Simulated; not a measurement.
# Simulated STM of Au(110)-(3x1)-Ag surface alloy

Aim: Tersoff-Hamann images and vacuum spectra of Au(110)-(3x1)-Ag surface alloy.

Program: an electronic-structure code. Level of theory: plane-wave DFT, LDA, built-in PAW, in the first sound run; inputs show where later runs differ. Results are calculated unless marked as measured.

## 1. The starting structure

The cell holds 15 atoms: 14 Au and 1 Ag. Its edges and angles: a = 4.080 Å, b = 8.655 Å, c = 23.214 Å, α = 90.0°, β = 90.0°, γ = 90.0°. Vacuum lies along c.

## 2. Relaxing the slab

The structure is relaxed first, because levels and dipoles at a surface follow the positions of the outer atoms.

Contents of input.yaml:

```yaml
crystal:
  lattice:
    - [4.08, 0.0, 0.0]
    - [0.0, 8.6549870017, 0.0]
    - [0.0, 0.0, 23.2139913345]
  atoms:
    - { symbol: Au, position: [0.0, 0.0, 0.3661584894] }
    - { symbol: Au, position: [0.0, 0.33333333, 0.3661584894] }
    - { symbol: Au, position: [0.0, 0.66666667, 0.3661584894] }
    - { symbol: Au, position: [0.5, 0.16666667, 0.4282976456] }
    - { symbol: Au, position: [0.5, 0.5, 0.4282976456] }
    - { symbol: Au, position: [0.5, 0.83333333, 0.4282976456] }
    - { symbol: Au, position: [0.0, 0.0, 0.4904368018] }
    - { symbol: Au, position: [0.0, 0.33333333, 0.4904368018] }
    - { symbol: Au, position: [0.0, 0.66666667, 0.4904368018] }
    - { symbol: Au, position: [0.5, 0.16666667, 0.552575958] }
    - { symbol: Au, position: [0.5, 0.5, 0.552575958] }
    - { symbol: Au, position: [0.5, 0.83333333, 0.552575958] }
    - { symbol: Au, position: [0.0, 0.0, 0.6147151142] }
    - { symbol: Au, position: [0.0, 0.33333333, 0.6147151142] }
    - { symbol: Ag, position: [0.0, 0.66666667, 0.6338415106] }
kpoints:
  mp_grid: { grid: [7, 4, 1] }
hamiltonian:
  xc: lda
scf:
  occupations: { method: fermi_dirac, width: 0.1 }
  convergence: { dr2_threshold: 1.0e-08 }
efield:
  axis: 3
  dipole_correction: true
  ramp_position: 0.97
  ramp_width: 0.06
relax:
  f_tol: 0.015
  max_steps: 90
  constraints: [{ sites: [0, 1, 2, 3, 4, 5] }]
output:
  write_potential: true
  write_density: true
  volumetric_format: npy
```

Launch:

```sh
$ dft run input.yaml --threads 4 --pin off --max-ram 12288MiB --backend cpu --events-out ev --progress --plain --runs-dir out
```

Numbers of over 12 decimals in the logs are rounded to 6 here.

The program printed:

```text
Engine: dft, aarch64-unknown-linux-gnu
Pseudopotentials: kind: paw
Pseudopotential: Au, paw, valence charge 19, recommended cutoff 420 eV (normal), Au.paw
Pseudopotential: Ag, paw, valence charge 19, recommended cutoff 420 eV (normal), Ag.paw
Functional definition: SPW92
  exchange = slater_x
  correlation = pw_c
Crystal: 15 atoms, lattice volume = 819.741 Å³
Basis set: ecut = 420 eV, 15949 PW (Γ)
Bands: 171, of which v1, the nominal top of the filled ones, is band 143 counted from 1 (142 counted from 0)
Symmetry: 4 space group operations
Space group: Pmm2 (ITA 25), of the structure as read, at distance tolerance 9.4e-5 Å
k-points: 12 of 28
Non-local potential: Au, projectors of the file, l = 0: 3, l = 1: 2, l = 2: 2, l = 3: 1
Non-local potential: Ag, projectors of the file, l = 0: 3, l = 1: 2, l = 2: 2, l = 3: 1
PAW form: soft (Blöchl's): semilocal exchange-correlation on the pseudo side does not see the compensation charge
PAW frozen core: Au, regenerated for the run's functional, and the local potential with it (the file was generated under x = pbe(κ = 0.804, μ = 0.219515), c = pbe(β = 0.066725))
PAW frozen core: Ag, regenerated for the run's functional, and the local potential with it (the file was generated under x = pbe(κ = 0.804, μ = 0.219515), c = pbe(β = 0.066725))
PAW one-centre angular grid: Au, 590 points (default); XC on 64 Gauss nodes
PAW one-centre angular grid: Ag, 590 points (default); XC on 64 Gauss nodes
Initial density: superposition of atomic densities (neutral atoms: chi_scale 0, normalization atom), corrected by the library's trained network
Initial wavefunctions: pseudopotential atomic-orbital guess
Functional: x = slater, c = lda
SCF iter   1: F=—  HF=-187560.495528 eV  |F-HF|=—  |Δ(HF+E_count)|=         —  Δρ=5.23e-3  dr2=4.33e-1  ethr=1.77e-3  p=0.056 e·Å  D=1.24e-2 V/Å  ΔV_dip=-0.29 eV  dr2_dipole=1.58e-2  V_vac-E_F(+/−)=4.71/5.00 eV  ⟨swp⟩=7.4  Hψ=8547  notcnv=0  defer=88
efield: sawtooth ramp at fractional position 0.9700 (set: `efield.ramp_position`, or a place that a band, a saddle search or an elastic batch's reference lends), width 0.0600; the density the first Hamiltonian is built on has a dipole p = 0.056 e·Å; the dipole correction subtracts the counter field D = 1.24e-2 V/Å, which shifts the + side's vacuum level by -0.29 eV against the − side's; the planar-averaged density in the ramp window peaks in size at 8.0e-6 e/Å³
preconditioner: auto → LDOS  [metal: Δε(μ)=0.037 eV  Ē_g=8.305 eV  σ=0.100 eV  W_gap=0.09  n_scr=184 (ndim 8)  ℏωp=16.7 eV  f_vac=0.618  D(μ)=4.00/eV (n_scr^D=16)  β→1.0]
SCF iter   2: F=—  HF=-187560.529049 eV  |F-HF|=—  |Δ(HF+E_count)|=   3.35e-2  Δρ=5.38e-3  dr2=3.14e-1  ethr=1.52e-4  p=0.079 e·Å  D=1.74e-2 V/Å  ΔV_dip=-0.40 eV  dr2_dipole=3.40e-3  V_vac-E_F(+/−)=5.11/5.51 eV  ⟨swp⟩=2.0  Hψ=4062  notcnv=0  defer=186
SCF iter   3: F=—  HF=-187560.453852 eV  |F-HF|=—  |Δ(HF+E_count)|=   7.52e-2  Δρ=7.07e-4  dr2=3.38e-3  ethr=1.10e-4  p=0.072 e·Å  D=1.59e-2 V/Å  ΔV_dip=-0.37 eV  dr2_dipole=7.64e-6  V_vac-E_F(+/−)=4.98/5.35 eV  ⟨swp⟩=2.0  Hψ=3564  notcnv=0  defer=186
SCF iter   4: F=—  HF=-187560.452612 eV  |F-HF|=—  |Δ(HF+E_count)|=   1.24e-3  Δρ=2.42e-4  dr2=4.10e-4  ethr=1.19e-6  p=0.071 e·Å  D=1.56e-2 V/Å  ΔV_dip=-0.36 eV  dr2_dipole=3.57e-6  V_vac-E_F(+/−)=4.99/5.36 eV  ⟨swp⟩=3.0  Hψ=4110  notcnv=0  defer=186
SCF iter   5: F=—  HF=-187560.452564 eV  |F-HF|=—  |Δ(HF+E_count)|=   4.79e-5  Δρ=5.61e-5  dr2=2.25e-5  ethr=1.44e-7  p=0.072 e·Å  D=1.58e-2 V/Å  ΔV_dip=-0.37 eV  dr2_dipole=1.50e-9  V_vac-E_F(+/−)=5.00/5.36 eV  ⟨swp⟩=2.0  Hψ=3423  notcnv=0  defer=186
SCF iter   6: F=—  HF=-187560.452767 eV  |F-HF|=—  |Δ(HF+E_count)|=   2.03e-4  Δρ=1.78e-5  dr2=1.72e-6  ethr=7.91e-9  p=0.071 e·Å  D=1.58e-2 V/Å  ΔV_dip=-0.37 eV  dr2_dipole=2.74e-9  V_vac-E_F(+/−)=5.00/5.36 eV  ⟨swp⟩=3.0  Hψ=3709  notcnv=0  defer=184
SCF iter   7: F=—  HF=-187560.452770 eV  |F-HF|=—  |Δ(HF+E_count)|=   2.78e-6  Δρ=5.89e-6  dr2=2.73e-7  ethr=6.04e-10  p=0.071 e·Å  D=1.58e-2 V/Å  ΔV_dip=-0.37 eV  dr2_dipole=4.20e-9  V_vac-E_F(+/−)=5.00/5.36 eV  ⟨swp⟩=2.4  Hψ=3493  notcnv=0  defer=184
SCF iter   8: F=—  HF=-187560.452770 eV  |F-HF|=—  |Δ(HF+E_count)|=   3.35e-7  Δρ=1.61e-6  dr2=4.73e-8  ethr=9.59e-11  p=0.071 e·Å  D=1.58e-2 V/Å  ΔV_dip=-0.37 eV  dr2_dipole=1.36e-9  V_vac-E_F(+/−)=5.00/5.36 eV  ⟨swp⟩=2.6  Hψ=3667  notcnv=0  defer=184
SCF iter   9: F=-187560.452770 eV  HF=-187560.452770 eV  |F-HF|=6.90e-9  |Δ(HF+E_count)|=   5.68e-9  Δρ=4.94e-7  dr2=1.60e-9  ethr=3.51e-12  p=0.071 e·Å  D=1.58e-2 V/Å  ΔV_dip=-0.37 eV  dr2_dipole=1.37e-11  V_vac-E_F(+/−)=5.00/5.36 eV  ⟨swp⟩=10.0  Hψ=13946  notcnv=0
SCF 1 converged in 9 iterations: F = -187560.452770 eV  dr2 = 1.60e-9
  greatest PAW one-centre occupation: 1.003 electrons in one spin orbital (limit 2), on the Au atom at site 11 (counted from 0), in its partial waves of l = 0
relax step   1: F+E_penalty+E_count = -187560.45276987 eV  Δ(F+E_penalty+E_count) = +0.000e0 eV  max|allowed force component| = 1.430e0 eV/Å  Δτ_max = 0.0000 Å  (9 SCF iters, accepted)
Initial density: handed on by an earlier stage of this run
Initial wavefunctions: those handed on with the density
iter 1 solved again at ethr=5.05e-5 eV; its pass at ethr=3.10e-3 eV (dr2=1.44e-1 eV) is discarded
SCF iter   1: F=—  HF=-187560.953024 eV  |F-HF|=—  |Δ(HF+E_count)|=         —  Δρ=3.33e-3  dr2=1.09e-1  ethr=5.05e-5  p=0.071 e·Å  D=1.58e-2 V/Å  ΔV_dip=-0.37 eV  dr2_dipole=8.18e-3  V_vac-E_F(+/−)=4.97/5.34 eV  ⟨swp⟩=2.0  Hψ=7938  notcnv=0  defer=188
efield: sawtooth ramp at fractional position 0.9700 (set: `efield.ramp_position`, or a place that a band, a saddle search or an elastic batch's reference lends), width 0.0600; the density the first Hamiltonian is built on has a dipole p = 0.071 e·Å; the dipole correction subtracts the counter field D = 1.58e-2 V/Å, which shifts the + side's vacuum level by -0.37 eV against the − side's; the planar-averaged density in the ramp window peaks in size at 9.3e-6 e/Å³
preconditioner: auto → LDOS  [metal: Δε(μ)=0.028 eV  Ē_g=8.487 eV  σ=0.100 eV  W_gap=0.07  n_scr=184 (ndim 8)  ℏωp=16.7 eV  f_vac=0.623  D(μ)=4.28/eV (n_scr^D=16)  β→1.0]
SCF iter   2: F=—  HF=-187560.963213 eV  |F-HF|=—  |Δ(HF+E_count)|=   1.02e-2  Δρ=3.16e-3  dr2=1.22e-1  ethr=3.83e-5  p=0.050 e·Å  D=1.10e-2 V/Å  ΔV_dip=-0.25 eV  dr2_dipole=6.64e-4  V_vac-E_F(+/−)=5.12/5.37 eV  ⟨swp⟩=2.9  Hψ=3616  notcnv=0  defer=188
[...]
SCF 3 converged in 9 iterations: F = -187561.143166 eV  dr2 = 7.62e-10
relax step   3: F+E_penalty+E_count = -187561.14316647 eV  Δ(F+E_penalty+E_count) = -2.127e-1 eV  max|allowed force component| = 5.055e-1 eV/Å  Δτ_max = 0.1950 Å  (9 SCF iters, accepted)
[...]
relax step   4: F+E_penalty+E_count = -187561.21638905 eV  Δ(F+E_penalty+E_count) = -7.322e-2 eV  max|allowed force component| = 1.780e-1 eV/Å  Δτ_max = 0.1934 Å  (9 SCF iters, accepted)
SCF iter   1: F=—  HF=-187561.219813 eV  |F-HF|=—  |Δ(HF+E_count)|=         —  Δρ=5.34e-4  dr2=2.94e-3  ethr=5.49e-6  p=0.049 e·Å  D=1.09e-2 V/Å  ΔV_dip=-0.25 eV  dr2_dipole=4.74e-4  V_vac-E_F(+/−)=5.11/5.36 eV  ⟨swp⟩=3.2  Hψ=5428  notcnv=0  defer=192
efield: sawtooth ramp at fractional position 0.9700 (set: `efield.ramp_position`, or a place that a band, a saddle search or an elastic batch's reference lends), width 0.0600; the density the first Hamiltonian is built on has a dipole p = 0.049 e·Å; the dipole correction subtracts the counter field D = 1.09e-2 V/Å, which shifts the + side's vacuum level by -0.25 eV against the − side's; the planar-averaged density in the ramp window peaks in size at 3.8e-6 e/Å³
preconditioner: auto → LDOS  [metal: Δε(μ)=0.043 eV  Ē_g=8.664 eV  σ=0.100 eV  W_gap=0.11  n_scr=184 (ndim 8)  ℏωp=16.7 eV  f_vac=0.631  D(μ)=4.62/eV (n_scr^D=16)  β→1.0]
SCF iter   2: F=—  HF=-187561.219681 eV  |F-HF|=—  |Δ(HF+E_count)|=   1.32e-4  Δρ=3.21e-4  dr2=2.07e-3  ethr=1.03e-6  p=0.046 e·Å  D=1.01e-2 V/Å  ΔV_dip=-0.23 eV  dr2_dipole=1.87e-4  V_vac-E_F(+/−)=5.12/5.35 eV  ⟨swp⟩=2.2  Hψ=3865  notcnv=0  defer=192
SCF iter   3: F=—  HF=-187561.219219 eV  |F-HF|=—  |Δ(HF+E_count)|=   4.62e-4  Δρ=8.14e-5  dr2=8.59e-5  ethr=7.25e-7  p=0.047 e·Å  D=1.04e-2 V/Å  ΔV_dip=-0.24 eV  dr2_dipole=6.17e-8  V_vac-E_F(+/−)=5.11/5.35 eV  ⟨swp⟩=2.5  Hψ=3267  notcnv=0  defer=192
SCF iter   4: F=—  HF=-187561.219191 eV  |F-HF|=—  |Δ(HF+E_count)|=   2.81e-5  Δρ=1.87e-5  dr2=3.46e-6  ethr=3.01e-8  p=0.047 e·Å  D=1.04e-2 V/Å  ΔV_dip=-0.24 eV  dr2_dipole=2.38e-7  V_vac-E_F(+/−)=5.11/5.35 eV  ⟨swp⟩=3.0  Hψ=3718  notcnv=0  defer=192
SCF iter   5: F=—  HF=-187561.219349 eV  |F-HF|=—  |Δ(HF+E_count)|=   1.58e-4  Δρ=4.84e-6  dr2=1.79e-7  ethr=1.21e-9  p=0.047 e·Å  D=1.04e-2 V/Å  ΔV_dip=-0.24 eV  dr2_dipole=1.97e-9  V_vac-E_F(+/−)=5.11/5.35 eV  ⟨swp⟩=2.3  Hψ=3113  notcnv=0  defer=192
SCF iter   6: F=—  HF=-187561.219349 eV  |F-HF|=—  |Δ(HF+E_count)|=   1.13e-8  Δρ=1.38e-6  dr2=1.64e-8  ethr=6.28e-11  p=0.047 e·Å  D=1.04e-2 V/Å  ΔV_dip=-0.24 eV  dr2_dipole=9.92e-11  V_vac-E_F(+/−)=5.11/5.35 eV  ⟨swp⟩=3.2  Hψ=4065  notcnv=0  defer=192
SCF iter   7: F=-187561.219349 eV  HF=-187561.219349 eV  |F-HF|=1.98e-9  |Δ(HF+E_count)|=   2.07e-8  Δρ=3.10e-7  dr2=5.68e-10  ethr=3.51e-12  p=0.047 e·Å  D=1.04e-2 V/Å  ΔV_dip=-0.24 eV  dr2_dipole=5.44e-13  V_vac-E_F(+/−)=5.11/5.35 eV  ⟨swp⟩=9.9  Hψ=13735  notcnv=0
SCF 5 converged in 7 iterations: F = -187561.219349 eV  dr2 = 5.68e-10
relax step   5: F+E_penalty+E_count = -187561.21934926 eV  Δ(F+E_penalty+E_count) = -2.960e-3 eV  max|allowed force component| = 1.312e-2 eV/Å  Δτ_max = 0.0277 Å  (7 SCF iters, accepted)
NSCF: frozen V_eff on 12 k-points
the search or the solves at the SCF's close seem to have found levels that the self-consistency loop had missed (the run counts 2). By its estimate they hold under 1e-12 electrons; where the run keeps them, the occupations were computed again with them
WARN: The output density's exchange-correlation potential varies sharply where the density is thin. Do not read a vacuum level from v_tot or v_xc, or from such a field of the output density. On a cell that repeats whose density bears no net charge and no dipole along the vacuum's axis use v_es (v_loc + v_h of the components); under efield.dipole_correction with no amplitude use v_es + v_field, which holds any externa [...]
SCF converged after 7 iterations
Free energy (F): -187561.219349 eV
Harris-Foulkes:  -187561.219349 eV  (|F-HF|=1.98e-9)
Internal energy: -187561.068105 eV  (E = F + TS)
E sigma→0 (E₀):  -187561.143727 eV
Entropy (-TS):   -0.151244 eV (-10.083 meV/atom)
Fermi energy:    2.609258 eV
Dipole field:    D = 0.010381 V/Å  (p = 0.047028 e·Å, saw-weighted, corrected)
Work function:   Φ+ = 5.1136 eV   Φ− = 5.3546 eV
Levels:          The Fermi level and band energies are counted from a zero that moves with the ramp; work functions are not
--- Per-component energies (eV) ---
  E_band       = -8120.219213
  E_kinetic    = 8994.073373
  E_local      = -420409.348564  (includes V_loc(G=0)·N_el)
  E_nonlocal   = 1229.646452
  E_hartree    = 205847.595093
  E_xc         = -3346.508164
  E_vxc        = -4070.195599  (∫ρ·V_xc dr)
  E_paw        = -135702.725254  (= ΣΔE_a)
  E_vpaw       = -5560.406333  (= ΣTr[D̂ρ^β])
  E_aug_tail   = 0.018718  (compensation charges beyond the density's cutoff)
  E_efield     = 0.000244  (sawtooth field / dipole correction)
  E_vefield    = 0.798930  (∫n·V_field dr)
  E_ewald      = 155818.137142
  E_core_change = 8.042855  (= ΣΔE_core)
  E_smearing   = -0.151244  (= −TS)
  E_closure    = 0.000000  (closes the sum)
  Σ components = -187561.219349   (vs F -187561.219349, Δ=0.00e0)
--- Forces (eV/Å), atoms counted from 1 ---
  atom   1  Au     0.00000000    -0.01855410     0.54874286
  atom   2  Au     0.00000000     0.01855410     0.54874286
  atom   3  Au     0.00000000     0.00000000     0.67720210
  atom   4  Au     0.00000000    -0.00000000    -0.60584618
  atom   5  Au     0.00000000     0.08327621    -0.58011117
  atom   6  Au     0.00000000    -0.08327621    -0.58011117
  atom   7  Au     0.00000000     0.01216788    -0.00163783
  atom   8  Au     0.00000000    -0.01216788    -0.00163783
  atom   9  Au     0.00000000     0.00000000     0.00942071
  atom  10  Au     0.00000000    -0.00000000    -0.00157427
  atom  11  Au     0.00000000     0.01312032    -0.00580665
  atom  12  Au     0.00000000    -0.01312032    -0.00580665
  atom  13  Au     0.00000000     0.00756859     0.00509334
  atom  14  Au     0.00000000    -0.00756859     0.00509334
  atom  15  Ag     0.00000000    -0.00000000    -0.01199914
  max |Σ_I F_I| component: 2.36e-4 eV/Å
--- Band table (eV; the first three rows and the last of 12) ---
  k-point 0: bands = [... 139 lower, 1.0261, 1.1179, 1.4007, 2.5663, 2.6256, 3.3532, 4.9942, 5.3700, ... 24 higher]
  k-point 1: bands = [... 139 lower, 1.3547, 1.4744, 1.6106, 2.0356, 3.4763, 3.5378, 4.1275, 4.6112, ... 24 higher]
  k-point 2: bands = [... 139 lower, 1.6559, 1.6815, 2.5835, 2.6310, 3.2030, 3.4544, 3.9230, 3.9864, ... 24 higher]
  k-point 11: bands = [... 139 lower, 1.4816, 1.5434, 2.7041, 2.8241, 2.8931, 3.0906, 3.3495, 3.4729, ... 24 higher]
--- Relaxed structure (5 steps of the walk, 5 accepted, 0 SCFs on fresh bases) ---
  F+E_penalty+E_count = -187561.21934926 eV   max|allowed force component| = 1.312e-2 eV/Å
  atoms:
    - { symbol: Au, position: [0.0, 1.666666671340522e-9, 0.3661584894] }
    - { symbol: Au, position: [0.0, 0.333333, 0.3661584894] }
    - { symbol: Au, position: [0.0, 0.666667, 0.3661584894] }
    - { symbol: Au, position: [0.5, 0.166667, 0.4282976456] }
    - { symbol: Au, position: [0.5, 0.500000, 0.4282976456] }
    - { symbol: Au, position: [0.5, 0.833333, 0.4282976456] }
    - { symbol: Au, position: [0, -0.000798712, 0.486767] }
    - { symbol: Au, position: [0, 0.334132, 0.486767] }
    - { symbol: Au, position: [0.0, 0.666667, 0.489101] }
    - { symbol: Au, position: [0.5, 0.166667, 0.553138] }
    - { symbol: Au, position: [0.5, 0.501622, 0.554135] }
    - { symbol: Au, position: [0.5, 0.831712, 0.554135] }
    - { symbol: Au, position: [0, 0.000254834, 0.604923] }
    - { symbol: Au, position: [0, 0.333078, 0.604923] }
    - { symbol: Ag, position: [0.0, 0.666667, 0.608362] }
```

The job ended after 4.9 min (4 threads of Arm Neoverse V1, shared host; peak memory 3.1 GiB).

The steps of the relaxation:

| step | energy less that of the first step (eV) | largest force component (eV/Å) |
| --- | --- | --- |
| 1 | 0.0000 | 1.4296 |
| 2 | -0.4777 | 1.1281 |
| 3 | -0.6904 | 0.5055 |
| 4 | -0.7636 | 0.1780 |
| 5 | -0.7666 | 0.0131 |

Forces are held to the 4 operations that the run works with; a distortion that breaks them can't arise in this run.

The atoms that moved most (Å):

| atom | dx | dy | dz | length |
| --- | --- | --- | --- | --- |
| Ag15 | 0.000 | 0.000 | -0.591 | 0.591 |
| Au13 | 0.000 | 0.002 | -0.227 | 0.227 |
| Au14 | 0.000 | -0.002 | -0.227 | 0.227 |
| Au8 | 0.000 | 0.007 | -0.085 | 0.085 |
| Au7 | 0.000 | -0.007 | -0.085 | 0.085 |
| Au11 | 0.000 | 0.014 | 0.036 | 0.039 |
| Au12 | 0.000 | -0.014 | 0.036 | 0.039 |
| Au9 | 0.000 | 0.000 | -0.031 | 0.031 |

This step gave:

| Property | Result |
| --- | --- |
| energy at zero smearing | -187561.1437 eV |
| work function, upper face | 5.114 eV |
| work function, lower face | 5.355 eV |
| dipole along the normal | 0.04703 e·Å |
| step between the vacuum levels | -0.2410 eV |

The relaxation took 5 steps and lowered the energy by 0.77 eV; the largest force on the free atoms ends at 0.013 eV/Å.

The work function of the upper face is 5.11 eV.

[end of part 1 of 3]

[Logs are printed without paths, hosts, clocks, repeated set-up lines and the standing remarks that a program may print on its own settings, such as how far it seeks lower states.]

[Hosts, paths, dates, database ids (printed as entryN), source tags and the programs' standing remarks are cut or masked in the printed files.]
